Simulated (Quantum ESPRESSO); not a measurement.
# Carriers in CdH2 (invented, CdI2 type)

Aim: where do the bands of CdH2 (invented, CdI2 type) have their extrema, how heavy are electrons and holes, and what Seebeck coefficient follows?

Calculated with Quantum ESPRESSO 7.5; DFT PBE, scalar-relativistic, plane waves, SG15 norm-conserving pseudopotentials.

**1. The structure**

The structure is trigonal, space group P-3m1 (No. 164). The conventional cell has a = 3.323 Å, b = 3.323 Å, c = 5.614 Å, α = 90.00°, β = 90.00°, γ = 120.00°. Nearest to Cd lie 6 H at 2.35 Å. H has 3 Cd at 2.35 Å nearest. Farther neighbours are not listed.

**2. A first look on a coarse mesh**

A cheap first run: it tells metal from semiconductor and sets the mesh and the occupations of what follows.

Input file probe.in:

```
 &control
    calculation='scf',
    prefix='x',
    outdir='./tmp',
    pseudo_dir='./pseudo',
    tprnfor=.true.,
    tstress=.true.,
    verbosity='high',
 /
 &system
    ibrav=0,
    nat=3,
    ntyp=2,
    ecutwfc=60.0,
    occupations='smearing',
    smearing='gaussian',
    degauss=0.01,
 /
 &electrons
    conv_thr=1.0d-07,
    mixing_beta=0.7,
    electron_maxstep=100,
 /
ATOMIC_SPECIES
 Cd    112.4140  Cd.upf
 H       1.0080  H.upf
CELL_PARAMETERS angstrom
     3.323400575    0.000000000    0.000000000
    -1.661700287    2.878149325    0.000000000
     0.000000000    0.000000000    5.613550000
ATOMIC_POSITIONS crystal
 Cd     0.000000000   0.000000000   0.000000000
 H      0.333333333   0.666666667   0.241696000
 H      0.666666667   0.333333333   0.758304000
K_POINTS automatic
 6 6 4 0 0 0
```

The run is started by

```console
> OMP_NUM_THREADS=1 mpirun -n 4 pw.x -nk 4 -in probe.in > probe.out
```

Output:

```text
Program PWSCF v.7.5

     This program is part of the open-source Quantum ESPRESSO suite
     for quantum simulation of materials; please cite
         "P. Giannozzi et al., J. Phys.:Condens. Matter 21 395502 (2009);
         "P. Giannozzi et al., J. Phys.:Condens. Matter 29 465901 (2017);
         "P. Giannozzi et al., J. Chem. Phys. 152 154105 (2020);
     in publications or presentations arising from this work. More details at

     Message from routine setup:
     using ibrav=0 with symmetry is DISCOURAGED, use correct ibrav instead

     G-vector sticks info
     --------------------
     sticks:   dense  smooth     PW     G-vecs:    dense   smooth      PW
     Sum         649     649    199                22877    22877    3779

     Using Slab Decomposition

     bravais-lattice index     =            0
     lattice parameter (alat)  =       6.2803  a.u.
     unit-cell volume          =     362.3516 (a.u.)^3
     number of atoms/cell      =            3
     number of atomic types    =            2
     number of electrons       =        22.00
     number of Kohn-Sham states=           15
     kinetic-energy cutoff     =      60.0000  Ry
     charge density cutoff     =     240.0000  Ry
     scf convergence threshold =      1.0E-07
     mixing beta               =       0.7000
     number of iterations used =            8  plain     mixing
     Exchange-correlation= PBE
                           (   1   4   3   4   0   0   0)

     celldm(1)=   6.280317  celldm(2)=   0.000000  celldm(3)=   0.000000
     celldm(4)=   0.000000  celldm(5)=   0.000000  celldm(6)=   0.000000

     crystal axes: (cart. coord. in units of alat)
               a(1) = (   1.000000   0.000000   0.000000 )
               a(2) = (  -0.500000   0.866025   0.000000 )
               a(3) = (   0.000000   0.000000   1.689098 )

     reciprocal axes: (cart. coord. in units 2 pi/alat)
               b(1) = (  1.000000  0.577350 -0.000000 )
               b(2) = (  0.000000  1.154701  0.000000 )
               b(3) = (  0.000000 -0.000000  0.592032 )

     PseudoPot. # 1 for Cd read from file:
     ./pseudo/Cd.upf
     Pseudo is Norm-conserving, Zval = 20.0
     Using radial grid of  602 points,  6 beta functions with:
                l(1) =   0
                l(2) =   0
                l(3) =   1
                l(4) =   1
                l(5) =   2
                l(6) =   2

     PseudoPot. # 2 for H  read from file:
     ./pseudo/H.upf
     Pseudo is Norm-conserving, Zval =  1.0
     Using radial grid of  602 points,  2 beta functions with:
                l(1) =   0
                l(2) =   0

     atomic species   valence    mass     pseudopotential
     Cd               20.00   112.41400     Cd( 1.00)
     H                 1.00     1.00800     H ( 1.00)

     12 Sym. Ops., with inversion, found

                                    s                        frac. trans.

      isym =  1     identity

 cryst.   s( 1) = (     1          0          0      )
                  (     0          1          0      )
                  (     0          0          1      )

 cart.    s( 1) = (  1.0000000  0.0000000  0.0000000 )
                  (  0.0000000  1.0000000  0.0000000 )
                  (  0.0000000  0.0000000  1.0000000 )

      isym =  2     180 deg rotation - cart. axis [1,0,0]

 cryst.   s( 2) = (     1          0          0      )
                  (    -1         -1          0      )
                  (     0          0         -1      )

 cart.    s( 2) = (  1.0000000 -0.0000000  0.0000000 )
                  (  0.0000000 -1.0000000  0.0000000 )
                  (  0.0000000  0.0000000 -1.0000000 )

      isym =  3     120 deg rotation - cryst. axis [0,0,1]

 cryst.   s( 3) = (     0          1          0      )
                  (    -1         -1          0      )
                  (     0          0          1      )

 cart.    s( 3) = ( -0.5000000 -0.8660254  0.0000000 )
                  (  0.8660254 -0.5000000  0.0000000 )
                  (  0.0000000  0.0000000  1.0000000 )

      isym =  4     120 deg rotation - cryst. axis [0,0,-1]

 cryst.   s( 4) = (    -1         -1          0      )
                  (     1          0          0      )
                  (     0          0          1      )

 cart.    s( 4) = ( -0.5000000  0.8660254  0.0000000 )
                  ( -0.8660254 -0.5000000  0.0000000 )
                  (  0.0000000  0.0000000  1.0000000 )

      isym =  5     180 deg rotation - cryst. axis [0,1,0]

 cryst.   s( 5) = (    -1         -1          0      )
[...]
cart.    s( 5) = ( -0.5000000 -0.8660254  0.0000000 )
[...]
isym =  6     180 deg rotation - cryst. axis [1,1,0]

 cryst.   s( 6) = (     0          1          0      )
[...]
cart.    s( 6) = ( -0.5000000  0.8660254  0.0000000 )
[...]
isym =  7     inversion

 cryst.   s( 7) = (    -1          0          0      )
[...]
cart.    s( 7) = ( -1.0000000 -0.0000000  0.0000000 )
[...]
isym =  8     inv. 180 deg rotation - cart. axis [1,0,0]

 cryst.   s( 8) = (    -1          0          0      )
[...]
cart.    s( 8) = ( -1.0000000  0.0000000  0.0000000 )
[...]
isym =  9     inv. 120 deg rotation - cryst. axis [0,0,1]

 cryst.   s( 9) = (     0         -1          0      )
[...]
cart.    s( 9) = (  0.5000000  0.8660254  0.0000000 )
[...]
isym = 10     inv. 120 deg rotation - cryst. axis [0,0,-1]

 cryst.   s(10) = (     1          1          0      )
[...]
cart.    s(10) = (  0.5000000 -0.8660254  0.0000000 )
[...]
isym = 11     inv. 180 deg rotation - cryst. axis [0,1,0]

 cryst.   s(11) = (     1          1          0      )
                  (     0         -1          0      )
                  (     0          0          1      )

 cart.    s(11) = (  0.5000000  0.8660254  0.0000000 )
                  (  0.8660254 -0.5000000  0.0000000 )
                  (  0.0000000  0.0000000  1.0000000 )

      isym = 12     inv. 180 deg rotation - cryst. axis [1,1,0]

 cryst.   s(12) = (     0         -1          0      )
                  (    -1          0          0      )
                  (     0          0          1      )

 cart.    s(12) = (  0.5000000 -0.8660254  0.0000000 )
                  ( -0.8660254 -0.5000000  0.0000000 )
                  (  0.0000000  0.0000000  1.0000000 )

   Cartesian axes

[...]
k = 0.0000-0.5774-0.2960 (  2856 PWs)   bands (ev):

[...]
occupation numbers
[...]
k = 0.1667 0.2887 0.0000 (  2840 PWs)   bands (ev):

[...]
occupation numbers
[...]
k = 0.1667 0.2887 0.1480 (  2835 PWs)   bands (ev):

[...]
occupation numbers
[...]
k = 0.1667 0.2887-0.2960 (  2844 PWs)   bands (ev):

[...]
occupation numbers
[...]
k = 0.1667 0.4811 0.0000 (  2849 PWs)   bands (ev):

[...]
occupation numbers
[...]
k = 0.1667 0.4811 0.1480 (  2848 PWs)   bands (ev):

[...]
occupation numbers
[...]
k = 0.1667 0.4811-0.2960 (  2846 PWs)   bands (ev):

[...]
occupation numbers
[...]
k = 0.3333 0.5774 0.0000 (  2850 PWs)   bands (ev):

[...]
occupation numbers
[...]
k = 0.3333 0.5774 0.1480 (  2850 PWs)   bands (ev):

[...]
occupation numbers
[...]
k = 0.3333 0.5774-0.2960 (  2832 PWs)   bands (ev):

   -98.3248 -59.3520 -59.3520 -59.3280  -4.2640  -4.2640  -4.1025  -4.1025
    -3.9094   2.6970   2.6970   4.9514   8.2624   8.2624   8.9933

     occupation numbers
     1.0000   1.0000   1.0000   1.0000   1.0000   1.0000   1.0000   1.0000
     1.0000   1.0000   1.0000   0.0000   0.0000   0.0000   0.0000

          k = 0.0000 0.1925-0.1480 (  2840 PWs)   bands (ev):

   -98.3253 -59.3466 -59.3445 -59.3290  -4.3759  -4.2234  -4.1165  -4.0226
    -3.9001  -2.0224   1.4801   7.7179  10.8934  12.4769  14.5227

     occupation numbers
     1.0000   1.0000   1.0000   1.0000   1.0000   1.0000   1.0000   1.0000
     1.0000   1.0000   1.0000   0.0000   0.0000   0.0000   0.0000

          k = 0.0000 0.3849-0.1480 (  2846 PWs)   bands (ev):

   -98.3250 -59.3524 -59.3460 -59.3284  -4.5568  -4.2472  -3.9786  -3.9396
    -3.8586  -0.5926   2.6685   7.0080   8.0083  11.2941  12.8604

     occupation numbers
     1.0000   1.0000   1.0000   1.0000   1.0000   1.0000   1.0000   1.0000
     1.0000   1.0000   1.0000   0.0000   0.0000   0.0000   0.0000

          k =-0.1667 0.4811-0.1480 (  2848 PWs)   bands (ev):

   -98.3248 -59.3539 -59.3483 -59.3281  -4.4978  -4.2628  -4.0408  -3.9737
    -3.8308   0.8574   3.0643   5.8983   7.6336   9.9851  11.0155

     occupation numbers
     1.0000   1.0000   1.0000   1.0000   1.0000   1.0000   1.0000   1.0000
     1.0000   1.0000   1.0000   0.0000   0.0000   0.0000   0.0000

     the Fermi energy is     3.8045 ev

!    total energy              =    -313.07544506 Ry
     estimated scf accuracy    <          6.1E-09 Ry
     smearing contrib. (-TS)   =      -0.00000000 Ry
     internal energy E=F+TS    =    -313.07544506 Ry

     The total energy is F=E-TS. E is the sum of the following terms:
     one-electron contribution =    -275.41116141 Ry
     hartree contribution      =     134.89208012 Ry
     xc contribution           =     -28.89825258 Ry
     ewald contribution        =    -143.65811120 Ry

     convergence has been achieved in   7 iterations

     Forces acting on atoms (cartesian axes, Ry/au):

     atom    1 type  1   force =     0.00000000   -0.00000000    0.00000000
     atom    2 type  2   force =    -0.00000000   -0.00000000   -0.04103683
     atom    3 type  2   force =     0.00000000    0.00000000    0.04103683
     The non-local contrib.  to forces
     atom    1 type  1   force =     0.00000000    0.00000000    0.00000000
     atom    2 type  2   force =     0.00000000    0.00000000   -0.01059630
     atom    3 type  2   force =     0.00000000   -0.00000000    0.01059630
     The ionic contribution  to forces
     atom    1 type  1   force =     0.00000000   -0.00000000   -0.00000000
     atom    2 type  2   force =     0.00000000   -0.00000000    2.86388707
     atom    3 type  2   force =    -0.00000000    0.00000000   -2.86388707
     The local contribution  to forces
     atom    1 type  1   force =    -0.00000000   -0.00000000    0.00000000
     atom    2 type  2   force =     0.00000000   -0.00000000   -2.89432962
     atom    3 type  2   force =    -0.00000000    0.00000000    2.89432962
     The core correction contribution to forces
     atom    1 type  1   force =     0.00000000    0.00000000    0.00000000
     atom    2 type  2   force =     0.00000000    0.00000000    0.00000000
     atom    3 type  2   force =     0.00000000    0.00000000    0.00000000
     The Hubbard contrib.    to forces
     atom    1 type  1   force =     0.00000000    0.00000000    0.00000000
     atom    2 type  2   force =     0.00000000    0.00000000    0.00000000
     atom    3 type  2   force =     0.00000000    0.00000000    0.00000000
     The SCF correction term to forces
     atom    1 type  1   force =    -0.00000000    0.00000000   -0.00000000
     atom    2 type  2   force =     0.00000000   -0.00000000    0.00000202
     atom    3 type  2   force =    -0.00000000    0.00000000   -0.00000202

     Total force =     0.058035     Total SCF correction =     0.000003

     Computing stress (Cartesian axis) and pressure

          total   stress  (Ry/bohr**3)                   (kbar)     P=      -78.93
  -0.00050721   0.00000000   0.00000000          -74.61        0.00        0.00
   0.00000000  -0.00050721   0.00000000            0.00      -74.61        0.00
   0.00000000   0.00000000  -0.00059534            0.00        0.00      -87.58

     kinetic stress (kbar)  26098.32     -0.00      0.00
                               -0.00  26098.32      0.00
                                0.00      0.00  26179.19

     local   stress (kbar) -47443.66     -0.00     -0.00
                               -0.00 -47443.66      0.00
                               -0.00      0.00  46186.74

     nonloc. stress (kbar)  -5077.19      0.00     -0.00
                                0.00  -5077.19      0.00
                               -0.00      0.00  -5079.24

     hartree stress (kbar)  32274.47      0.00      0.00
                                0.00  32274.47     -0.00
                                0.00     -0.00  -9786.36

     exc-cor stress (kbar)  -3703.52      0.00     -0.00
                                0.00  -3703.52      0.00
                               -0.00      0.00  -3712.61

     corecor stress (kbar)      0.00      0.00      0.00
                                0.00      0.00      0.00
                                0.00      0.00      0.00

     ewald   stress (kbar)  -2223.03     -0.00      0.00
                               -0.00  -2223.03     -0.00
                                0.00     -0.00 -53875.30

     hubbard stress (kbar)      0.00      0.00      0.00
                                0.00      0.00      0.00
                                0.00      0.00      0.00

     DFT-D   stress (kbar)      0.00      0.00      0.00
[...]
XDM     stress (kbar)      0.00      0.00      0.00
[...]
dft-nl  stress (kbar)      0.00      0.00      0.00
                                0.00      0.00      0.00
                                0.00      0.00      0.00

     TS-vdW  stress (kbar)      0.00      0.00      0.00
                                0.00      0.00      0.00
                                0.00      0.00      0.00

     MDB     stress (kbar)      0.00      0.00      0.00
                                0.00      0.00      0.00
                                0.00      0.00      0.00

     3D-RISM stress (kbar)      0.00      0.00      0.00
                                0.00      0.00      0.00
                                0.00      0.00      0.00

     Writing all to output data dir ./tmp/x.save/ :
     XML data file, charge density, pseudopotentials, collected wavefunctions

   JOB DONE.
```

It took 4 s on 4 MPI ranks of Arm Neoverse V1, shared host; peak memory 0.08 GiB.

A gap read on the k-mesh alone can miss the band edges.

Numbers from this step:

* free energy: -4259.6084 eV
* energy per atom: -1419.8695 eV
* volume per atom: 17.90 Å³
* pressure: -7.893 GPa
* gap on the ground-state mesh: 1.657 eV

Force by atom:

```
atom  x (eV/Å)  y (eV/Å)  z (eV/Å)  size
 Cd1      0.00      0.00      0.00  0.00
  H2      0.00      0.00     -1.06  1.06
  H3      0.00      0.00      1.06  1.06
```

The cell starts stretched (-7.9 GPa), and the mesh shows a gap of 1.66 eV.

[end of part 1 of 6]

[Launcher and loader lines and one remark on files are left out of these logs.]

[Logs are printed without paths, hosts, clocks, repeated set-up lines and the standing remarks that a program may print on its own settings, such as how far it seeks lower states.]

[Hosts, paths, dates, database ids (printed as entryN), source tags and the programs' standing remarks are cut or masked in the printed files.]
